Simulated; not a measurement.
# Photoemission of the MXene Hf3C2

What would XPS and angle-resolved spectra of the MXene Hf3C2 look like?

Program: an electronic-structure code. Level of theory: DFT, PBE, plane-wave PAW, default files, scalar-relativistic, in the first sound run; inputs show where later runs differ. Results are calculated unless marked as measured.

**1. Starting point**

The cell holds 5 atoms: 3 Hf and 2 C. Its edges and angles: a = 3.250 Å, b = 3.250 Å, c = 19.800 Å, α = 90.0°, β = 90.0°, γ = 120.0°. It derives from Hf3C2. How the cell was made: MXene sheet; termination: bare; lattice typed at the start. Regions: L1, 1 atom (1 Hf); L2, 1 atom (1 C); L3, 1 atom (1 Hf); in, 1 atom (1 C); rest, 1 atom (1 Hf). Vacuum lies along c.

**2. Relaxing the atoms**

The cut or typed positions aren't at rest, and spectra shift with geometry, so the relaxation comes first.

Input file input.yaml:

```yaml
crystal:
  lattice:
    - [3.25, 0.0, 0.0]
    - [-1.625, 2.8145825623, 0.0]
    - [0.0, 0.0, 19.8]
  atoms:
    - { symbol: Hf, position: [0.333333333, 0.666666667, 0.621212121] }
    - { symbol: C, position: [0.0, 0.0, 0.560606061] }
    - { symbol: Hf, position: [0.666666667, 0.333333333, 0.5] }
    - { symbol: C, position: [0.333333333, 0.666666667, 0.439393939] }
    - { symbol: Hf, position: [0.0, 0.0, 0.378787879] }
kpoints:
  mp_grid: { grid: [12, 12, 1] }
scf:
  occupations: { method: fermi_dirac, width: 0.05 }
  n_extra_bands: 8
hamiltonian:
  xc: pbe
  pseudopotentials: { kind: paw }
output:
  forces: true
  write_potential: true
  volumetric_format: []
relax:
  f_tol: 0.03
  max_steps: 45
  cell: { fix: [c, alpha, beta] }
```

Command:

```sh
> dft run input.yaml --threads 8 --pin off --max-ram 12288MiB --backend cpu --events-out ev --progress --plain --runs-dir out
```

Numbers of over 12 decimals in the logs are rounded to 6 here.

Output:

```text
scf.n_extra_bands = 8 over 43 filled bands (N_el = 86.0): the run solves 51 bands
Engine: dft, aarch64-unknown-linux-gnu
Pseudopotentials: kind: paw
Pseudopotential: Hf, paw, valence charge 26, recommended cutoff 420 eV (normal), Hf.paw
Pseudopotential: C, paw, valence charge 4, recommended cutoff 420 eV (normal), C.paw
Functional definition: PBE
  parameter kappa = 0.804
  parameter beta = 0.066725
  exchange = pbe_x(kappa = kappa, mu = beta*pi^2/3)
  correlation = pbe_c(beta = beta)
Crystal: 5 atoms, lattice volume = 181.118 Å³
Basis set: ecut = 420 eV, 3619 PW (Γ), exchange–correlation on 48×48×270 points (8 copies of the dense FFT grid, shifted against one another)
Bands: 51, of which v1, the nominal top of the filled ones, is band 43 counted from 1 (42 counted from 0)
Symmetry: 12 space group operations
Space group: P-3m1 (ITA 164), of the structure as read, at distance tolerance 5.7e-5 Å
k-points: 19 of 144
Non-local potential: Hf, projectors of the file, l = 0: 3, l = 1: 2, l = 2: 2, l = 3: 3
Non-local potential: C, projectors of the file, l = 0: 2, l = 1: 2, l = 2: 1
PAW form: soft (Blöchl's): semilocal exchange-correlation on the pseudo side does not see the compensation charge
PAW one-centre angular grid: Hf, 590 points (default); XC on 64 Gauss nodes
PAW one-centre angular grid: C, 110 points (default); XC on 64 Gauss nodes
Initial density: superposition of atomic densities (neutral atoms: chi_scale 0, normalization atom), corrected by the library's trained network
Initial wavefunctions: pseudopotential atomic-orbital guess
Functional: x = pbe(κ = 0.804, μ = 0.219515), c = pbe(β = 0.066725)
SCF iter   1: F=—  HF=-47667.310681 eV  |F-HF|=—  |Δ(HF+E_count)|=         —  Δρ=6.22e-3  dr2=7.95e-1  ethr=1.77e-3  ⟨swp⟩=7.6  Hψ=3950  notcnv=0  defer=12
preconditioner: auto → LDOS  [metal: Δε(μ)=0.015 eV  Ē_g=16.886 eV  σ=0.050 eV  W_gap=0.08  n_scr=44 (ndim 8)  ℏωp=24.7 eV  f_vac=0.561  D(μ)=4.08/eV (n_scr^D=12)  β→1.0]
SCF iter   2: F=—  HF=-47667.247312 eV  |F-HF|=—  |Δ(HF+E_count)|=   6.34e-2  Δρ=4.49e-3  dr2=1.28e-1  ethr=9.24e-4  ⟨swp⟩=2.9  Hψ=1391  notcnv=0  defer=34
SCF iter   3: F=—  HF=-47667.234874 eV  |F-HF|=—  |Δ(HF+E_count)|=   1.24e-2  Δρ=1.34e-3  dr2=1.02e-2  ethr=1.49e-4  ⟨swp⟩=2.7  Hψ=1362  notcnv=0  defer=34
SCF iter   4: F=—  HF=-47667.234999 eV  |F-HF|=—  |Δ(HF+E_count)|=   1.25e-4  Δρ=4.81e-4  dr2=6.41e-4  ethr=1.19e-5  ⟨swp⟩=2.1  Hψ=1387  notcnv=0  defer=34
SCF iter   5: F=—  HF=-47667.235124 eV  |F-HF|=—  |Δ(HF+E_count)|=   1.25e-4  Δρ=3.02e-4  dr2=1.79e-4  ethr=7.45e-7  ⟨swp⟩=2.6  Hψ=1782  notcnv=0  defer=34
SCF iter   6: F=—  HF=-47667.235095 eV  |F-HF|=—  |Δ(HF+E_count)|=   2.87e-5  Δρ=7.77e-5  dr2=8.97e-6  ethr=2.08e-7  ⟨swp⟩=2.6  Hψ=1815  notcnv=0  defer=34
SCF iter   7: F=—  HF=-47667.235045 eV  |F-HF|=—  |Δ(HF+E_count)|=   5.05e-5  Δρ=3.37e-5  dr2=2.72e-6  ethr=1.04e-8  ⟨swp⟩=3.2  Hψ=2181  notcnv=0  defer=33
SCF iter   8: F=—  HF=-47667.235047 eV  |F-HF|=—  |Δ(HF+E_count)|=   2.10e-6  Δρ=1.19e-5  dr2=8.45e-7  ethr=3.16e-9  ⟨swp⟩=2.7  Hψ=1766  notcnv=0  defer=33
SCF iter   9: F=-47667.235047 eV  HF=-47667.235047 eV  |F-HF|=2.75e-8  |Δ(HF+E_count)|=   3.92e-7  Δρ=4.79e-6  dr2=8.77e-8  ethr=1.16e-10  ⟨swp⟩=12.1  Hψ=9928  notcnv=0
SCF 1 converged in 9 iterations: F = -47667.235047 eV  dr2 = 8.77e-8
  greatest PAW one-centre occupation: 0.998 electrons in one spin orbital (limit 2), on the Hf atom at site 4 (counted from 0), in its partial waves of l = 0
relax step   1: F+E_penalty+E_count = -47667.23504703 eV  Δ(F+E_penalty+E_count) = +0.000e0 eV  max|allowed force component| = 2.376e0 eV/Å  Δτ_max = 0.0000 Å  P = +6.050 GPa  Ω = 181.118 Å³  fix = [c, alpha, beta]  reactions: c +8.900 GPa  (9 SCF iters, dr2 threshold 1.00e-7 eV, accepted)
Crystal: 5 atoms, lattice volume = 183.369 Å³
Basis set: ecut = 420 eV, 3643 PW (Γ), exchange–correlation on 48×48×270 points (8 copies of the dense FFT grid, shifted against one another)
Initial density: handed on by an earlier stage of this run
Initial wavefunctions: those handed on with the density
SCF iter   1: F=—  HF=-47668.355512 eV  |F-HF|=—  |Δ(HF+E_count)|=         —  Δρ=2.07e-2  dr2=4.89e0  ethr=3.10e-3  ⟨swp⟩=9.2  Hψ=3666  notcnv=0  defer=5
preconditioner: auto → LDOS  [metal: Δε(μ)=0.020 eV  Ē_g=16.568 eV  σ=0.050 eV  W_gap=0.10  n_scr=44 (ndim 8)  ℏωp=24.5 eV  f_vac=0.540  D(μ)=5.18/eV (n_scr^D=32)  β→1.0]
SCF iter   2: F=—  HF=-47667.918384 eV  |F-HF|=—  |Δ(HF+E_count)|=   4.37e-1  Δρ=1.08e-2  dr2=5.04e-1  ethr=3.10e-3  ⟨swp⟩=3.6  Hψ=1492  notcnv=0  defer=32
SCF iter   3: F=—  HF=-47667.833831 eV  |F-HF|=—  |Δ(HF+E_count)|=   8.46e-2  Δρ=2.12e-3  dr2=2.70e-2  ethr=5.85e-4  ⟨swp⟩=3.3  Hψ=1513  notcnv=0  defer=33
SCF iter   4: F=—  HF=-47667.830257 eV  |F-HF|=—  |Δ(HF+E_count)|=   3.57e-3  Δρ=1.09e-3  dr2=4.33e-3  ethr=3.14e-5  ⟨swp⟩=2.7  Hψ=1980  notcnv=0  defer=33
SCF iter   5: F=—  HF=-47667.828776 eV  |F-HF|=—  |Δ(HF+E_count)|=   1.48e-3  Δρ=4.81e-4  dr2=4.63e-4  ethr=5.03e-6  ⟨swp⟩=2.5  Hψ=1790  notcnv=0  defer=33
SCF iter   6: F=—  HF=-47667.828875 eV  |F-HF|=—  |Δ(HF+E_count)|=   9.93e-5  Δρ=2.36e-4  dr2=1.18e-4  ethr=5.39e-7  ⟨swp⟩=2.6  Hψ=1786  notcnv=0  defer=33
SCF iter   7: F=—  HF=-47667.828955 eV  |F-HF|=—  |Δ(HF+E_count)|=   7.97e-5  Δρ=7.07e-5  dr2=1.02e-5  ethr=1.37e-7  ⟨swp⟩=2.3  Hψ=1337  notcnv=0  defer=33
SCF iter   8: F=—  HF=-47667.828964 eV  |F-HF|=—  |Δ(HF+E_count)|=   9.01e-6  Δρ=2.06e-5  dr2=1.33e-6  ethr=1.19e-8  ⟨swp⟩=2.2  Hψ=1715  notcnv=0  defer=33
SCF iter   9: F=—  HF=-47667.828966 eV  |F-HF|=—  |Δ(HF+E_count)|=   1.79e-6  Δρ=1.26e-5  dr2=3.22e-7  ethr=5.81e-10  ⟨swp⟩=11.6  Hψ=10006  notcnv=0
SCF iter  10: F=-47667.828966 eV  HF=-47667.828966 eV  |F-HF|=6.55e-8  |Δ(HF+E_count)|=   1.56e-7  Δρ=4.76e-6  dr2=5.41e-8  ethr=3.75e-10  ⟨swp⟩=11.0  Hψ=8912  notcnv=0
SCF 2 converged in 10 iterations: F = -47667.828966 eV  dr2 = 5.41e-8
  Residual-converged pass: ⟨swp⟩=1.0  Hψ=1045  notcnv=0  max |occ|·‖R‖ = 7.1e-9 eV (tolerance 1.0e-8 eV)  dr2=5.41e-8  dr2_onsite=3.10e-8  max |Δocc| = 1.6e-11
relax step   2: F+E_penalty+E_count = -47667.82896585 eV  Δ(F+E_penalty+E_count) = -5.939e-1 eV  max|allowed force component| = 5.076e-1 eV/Å  Δτ_max = 0.1922 Å  P = -0.536 GPa  Ω = 183.369 Å³  energy of the carried Pulay correction = -1.262e-3 eV  fix = [c, alpha, beta]  reactions: c -1.325 GPa  (10 SCF iters, dr2 threshold 5.00e-7 eV, accepted)
Crystal: 5 atoms, lattice volume = 185.131 Å³
Basis set: ecut = 420 eV, 3679 PW (Γ), exchange–correlation on 48×48×270 points (8 copies of the dense FFT grid, shifted against one another)
iter 1 solved again at ethr=1.93e-5 eV; its pass at ethr=3.10e-3 eV (dr2=1.66e-2 eV) is discarded
SCF iter   1: F=—  HF=-47667.857706 eV  |F-HF|=—  |Δ(HF+E_count)|=         —  Δρ=2.70e-3  dr2=1.74e-2  ethr=1.93e-5  ⟨swp⟩=2.8  Hψ=4488  notcnv=0
preconditioner: auto → LDOS  [metal: Δε(μ)=0.035 eV  Ē_g=16.819 eV  σ=0.050 eV  W_gap=0.17  n_scr=44 (ndim 8)  ℏωp=24.4 eV  f_vac=0.546  D(μ)=4.63/eV (n_scr^D=12)  β→1.0]
SCF iter   2: F=—  HF=-47667.855777 eV  |F-HF|=—  |Δ(HF+E_count)|=   1.93e-3  Δρ=1.59e-3  dr2=1.25e-2  ethr=1.93e-5  ⟨swp⟩=2.7  Hψ=1967  notcnv=0
SCF iter   3: F=—  HF=-47667.853860 eV  |F-HF|=—  |Δ(HF+E_count)|=   1.92e-3  Δρ=4.10e-4  dr2=4.04e-4  ethr=1.46e-5  ⟨swp⟩=2.1  Hψ=1713  notcnv=0
SCF iter   4: F=—  HF=-47667.853826 eV  |F-HF|=—  |Δ(HF+E_count)|=   3.36e-5  Δρ=2.74e-4  dr2=2.09e-4  ethr=4.69e-7  ⟨swp⟩=2.8  Hψ=1841  notcnv=0
SCF iter   5: F=—  HF=-47667.853812 eV  |F-HF|=—  |Δ(HF+E_count)|=   1.41e-5  Δρ=1.05e-4  dr2=2.40e-5  ethr=2.43e-7  ⟨swp⟩=2.0  Hψ=1673  notcnv=0
SCF iter   6: F=—  HF=-47667.853822 eV  |F-HF|=—  |Δ(HF+E_count)|=   1.01e-5  Δρ=3.98e-5  dr2=3.33e-6  ethr=2.79e-8  ⟨swp⟩=2.0  Hψ=1741  notcnv=0
SCF iter   7: F=-47667.853826 eV  HF=-47667.853826 eV  |F-HF|=9.26e-8  |Δ(HF+E_count)|=   3.77e-6  Δρ=1.19e-5  dr2=4.37e-7  ethr=5.81e-10  ⟨swp⟩=9.6  Hψ=8887  notcnv=0
SCF 3 converged in 7 iterations: F = -47667.853826 eV  dr2 = 4.37e-7
relax step   3: F+E_penalty+E_count = -47667.85382613 eV  Δ(F+E_penalty+E_count) = -2.486e-2 eV  max|allowed force component| = 1.375e-1 eV/Å  Δτ_max = 0.0323 Å  P = -0.429 GPa  Ω = 185.131 Å³  energy of the carried Pulay correction = -2.238e-3 eV  fix = [c, alpha, beta]  reactions: c -0.627 GPa  (7 SCF iters, dr2 threshold 5.00e-7 eV, accepted)
[...]
relax step   4: F+E_penalty+E_count = -47667.85603597 eV  Δ(F+E_penalty+E_count) = -2.210e-3 eV  max|allowed force component| = 2.033e-2 eV/Å  Δτ_max = 0.0122 Å  P = -0.059 GPa  Ω = 184.985 Å³  energy of the carried Pulay correction = -2.158e-3 eV  fix = [c, alpha, beta]  reactions: c -0.094 GPa  (6 SCF iters, dr2 threshold 5.00e-7 eV, accepted)
Initial wavefunctions: pseudopotential atomic-orbital guess (no wavefunctions were taken with the density)
iter 1 solved again at ethr=3.81e-8 eV; its pass at ethr=3.10e-3 eV (dr2=3.28e-5 eV) is discarded
SCF iter   1: F=—  HF=-47667.858223 eV  |F-HF|=—  |Δ(HF+E_count)|=         —  Δρ=5.31e-5  dr2=1.26e-6  ethr=3.81e-8  ⟨swp⟩=6.7  Hψ=7790  notcnv=0
preconditioner: auto → LDOS  [metal: Δε(μ)=0.022 eV  Ē_g=16.794 eV  σ=0.050 eV  W_gap=0.11  n_scr=44 (ndim 8)  ℏωp=24.4 eV  f_vac=0.547  D(μ)=4.60/eV (n_scr^D=12)  β→1.0]
SCF iter   2: F=—  HF=-47667.858204 eV  |F-HF|=—  |Δ(HF+E_count)|=   1.93e-5  Δρ=2.92e-5  dr2=1.52e-6  ethr=1.46e-9  ⟨swp⟩=3.4  Hψ=2322  notcnv=0
SCF iter   3: F=—  HF=-47667.858202 eV  |F-HF|=—  |Δ(HF+E_count)|=   1.43e-6  Δρ=9.43e-6  dr2=1.86e-7  ethr=1.46e-9  ⟨swp⟩=2.2  Hψ=1820  notcnv=0
SCF iter   4: F=—  HF=-47667.858202 eV  |F-HF|=—  |Δ(HF+E_count)|=   2.09e-8  Δρ=2.82e-6  dr2=2.15e-8  ethr=2.16e-10  ⟨swp⟩=2.8  Hψ=2057  notcnv=0
SCF iter   5: F=—  HF=-47667.858202 eV  |F-HF|=—  |Δ(HF+E_count)|=   1.66e-8  Δρ=1.70e-6  dr2=8.12e-9  ethr=2.50e-11  ⟨swp⟩=2.4  Hψ=1792  notcnv=0
SCF iter   6: F=—  HF=-47667.858202 eV  |F-HF|=—  |Δ(HF+E_count)|=  3.78e-10  Δρ=4.33e-7  dr2=7.27e-10  ethr=9.44e-12  ⟨swp⟩=2.0  Hψ=1736  notcnv=0
SCF iter   7: F=-47667.858202 eV  HF=-47667.858202 eV  |F-HF|=1.16e-10  |Δ(HF+E_count)|=  3.42e-10  Δρ=8.44e-8  dr2=1.08e-11  ethr=1.00e-12  ⟨swp⟩=9.2  Hψ=7830  notcnv=0
SCF 5 converged in 7 iterations: F = -47667.858202 eV  dr2 = 1.08e-11
relax step   5: F+E_penalty+E_count = -47667.85820231 eV  Δ(F+E_penalty+E_count) = -2.166e-3 eV  max|allowed force component| = 2.011e-2 eV/Å  Δτ_max = 0.0000 Å  P = -0.057 GPa  Ω = 184.985 Å³  fix = [c, alpha, beta]  reactions: c -0.100 GPa  stress off target by 3.55e-2 GPa on what of the cell is left free  SCF on the basis re-selected at this cell (its energy is not comparable with the rows above)  (7 SCF iters)
basis re-selected at this cell: Δ(F+E_penalty+E_count) = -2.166e-3 eV, ΔP = +0.002 GPa vs the last step (what re-selecting the basis moved, of the pressure what is left beyond the Pulay correction that the steps carried, after the strain that the cell walked since its last selection, with what the two solves' SCF thresholds leave and, on support functions, any second-order correction that the steps lacked; it is no m [...]
WARN: The output density's exchange-correlation potential varies sharply where the density is thin. Do not read a vacuum level from v_tot or v_xc, or from such a field of the output density. On a cell that repeats whose density bears no net charge and no dipole along the vacuum's axis use v_es (v_loc + v_h of the components); under efield.dipole_correction with no amplitude use v_es + v_field, which holds any externa [...]
SCF converged after 7 iterations
Free energy (F): -47667.858202 eV
Harris-Foulkes:  -47667.858202 eV  (|F-HF|=1.16e-10)
Internal energy: -47667.821715 eV  (E = F + TS)
E sigma→0 (E₀):  -47667.839959 eV
Entropy (-TS):   -0.036487 eV (-7.297 meV/atom)
Fermi energy:    5.368474 eV
--- Per-component energies (eV) ---
  E_band       = -1033.638625
  E_kinetic    = 1447.837033
  E_local      = -111627.164666  (includes V_loc(G=0)·N_el)
  E_nonlocal   = -3678.325782
  E_hartree    = 54743.373643
  E_xc         = -996.500149
  E_vxc        = -918.205463  (∫ρ·V_xc dr)
  E_paw        = -20980.827872  (= ΣΔE_a)
  E_vpaw       = 4255.472334  (= ΣTr[D̂ρ^β])
  E_aug_tail   = 0.000010  (compensation charges beyond the density's cutoff)
  E_ewald      = 33423.786068
  E_smearing   = -0.036487  (= −TS)
  E_closure    = -0.000000  (closes the sum)
  Σ components = -47667.858202   (vs F -47667.858202, Δ=0.00e0)
--- Forces (eV/Å), atoms counted from 1 ---
  atom   1  Hf     0.00000000     0.00000000    -0.01168112
  atom   2  C      0.00000000    -0.00000000    -0.02011316
  atom   3  Hf     0.00000000     0.00000000     0.00000000
  atom   4  C      0.00000000     0.00000000     0.02011316
  atom   5  Hf     0.00000000    -0.00000000     0.01168112
  max |Σ_I F_I| component: 3.47e-18 eV/Å
--- Stress (GPa, compression-positive) ---
       -0.035520       0.000000       0.000000
        0.000000      -0.035520       0.000000
        0.000000       0.000000      -0.100451
  P = ⅓ Tr σ = -0.0572 GPa (-0.572 kbar)
--- Band table (eV; the first three rows and the last of 19) ---
  k-point 0: bands = [... 39 lower, 3.3083, 3.3083, 4.4730, 4.8297, 6.2992, 6.4309, 6.4309, 8.0329, ... 4 higher]
  k-point 1: bands = [... 39 lower, 2.8851, 3.3008, 4.6020, 4.8722, 6.0898, 6.3962, 6.5701, 7.5139, ... 4 higher]
  k-point 2: bands = [... 39 lower, 2.5864, 3.2705, 4.6933, 4.9464, 5.3691, 6.6549, 6.9720, 6.9953, ... 4 higher]
  k-point 18: bands = [... 39 lower, 2.4840, 2.4840, 5.2688, 5.3851, 6.0317, 6.0317, 8.0245, 8.0245, ... 4 higher]
--- Relaxed structure (4 steps of the walk, 4 accepted, 1 SCFs on fresh bases) ---
  F+E_penalty+E_count = -47667.85820231 eV   max|allowed force component| = 2.011e-2 eV/Å   (the final SCF, on the basis selected at the relaxed cell)
  cell:  # Å, volume = 184.9850 Å³
    - [3.284508, 0.0, 0]
    - [-1.642254, 2.844467, 0]
    - [0, 0, 19.8]
  atoms:
    - { symbol: Hf, position: [0.333333, 0.666667, 0.628621] }
    - { symbol: C, position: [-4.2558549260928763e-17, -1.702341970953146e-17, 0.571039] }
    - { symbol: Hf, position: [0.666667, 0.333333, 0.500000] }
    - { symbol: C, position: [0.333333, 0.666667, 0.428961] }
    - { symbol: Hf, position: [-4.2558549260928264e-17, -1.7023419709543415e-17, 0.371379] }
```

The job ended after 19 s (8 threads of Arm Neoverse N1, shared host; peak memory 0.82 GiB).

Step by step:

```
step  energy less that of the first step (eV)  largest force component (eV/Å)  pressure (GPa)  volume (Å³)
   1                                   0.0000                          2.3758            6.05       181.12
   2                                  -0.5939                          0.5076           -0.54       183.37
   3                                  -0.6188                          0.1375           -0.43       185.13
   4                                  -0.6210                          0.0203           -0.06       184.98
  5*                                  -0.6232                          0.0201           -0.06       184.98
```

Relaxation steps marked * repeat the geometry before them on a plane-wave basis chosen anew for their cell, so energy and pressure can jump there.

The run keeps the 12 symmetry operations that it works with, so distortions that break them were not tested.

```csv
cell as run,before,after,change
a (Å),3.250,3.285,+1.1 %
b (Å),3.250,3.285,+1.1 %
```

The atoms that moved most (Å, along periodic axes as changes of fractional coordinates times the final cell, across vacuum about the mean position):

```
atom     dx     dy      dz  length
  C4  0.000  0.000  -0.207   0.207
  C2  0.000  0.000   0.207   0.207
 Hf5  0.000  0.000  -0.147   0.147
 Hf1  0.000  0.000   0.147   0.147
```

The relaxed structure:

```cif
data_structure
_symmetry_space_group_name_H-M 'P 1'
_symmetry_Int_Tables_number 1
_cell_length_a 3.2845
_cell_length_b 3.2845
_cell_length_c 19.8000
_cell_angle_alpha 90.000
_cell_angle_beta 90.000
_cell_angle_gamma 120.000
_cell_volume 184.98
loop_
_atom_site_label
_atom_site_type_symbol
_atom_site_fract_x
_atom_site_fract_y
_atom_site_fract_z
_atom_site_occupancy
Hf1 Hf 0.33333 0.66667 0.62862 1
C2 C 0.00000 0.00000 0.57104 1
Hf3 Hf 0.66667 0.33333 0.50000 1
C4 C 0.33333 0.66667 0.42896 1
Hf5 Hf 0.00000 0.00000 0.37138 1
```

Numbers from this step:

```yaml
free_energy: -47667.8582 eV
energy_at_zero_smearing: -47667.8400 eV
smearing_term_ts: 0.03649 eV
fermi_energy: 5.368 eV
symmetry_operations: 12
pressure: -0.05716 GPa
work_function_upper_face: 4.615 eV
work_function_lower_face: 4.615 eV
```

The relaxation ends with a largest force component of 0.020 eV/Å.

(Continued in part 2 of 4.)

[Logs are printed without paths, hosts, clocks, repeated set-up lines and the standing remarks that a program may print on its own settings, such as how far it seeks lower states.]

[Hosts, paths, dates, database ids (printed as entryN), source tags and the programs' standing remarks are cut or masked in the printed files.]

[Maps of the electrostatic potential energy from the program leave out the sawtooth potential of an applied field or a dipole correction, so their vacuum need not be flat; work functions include it.]
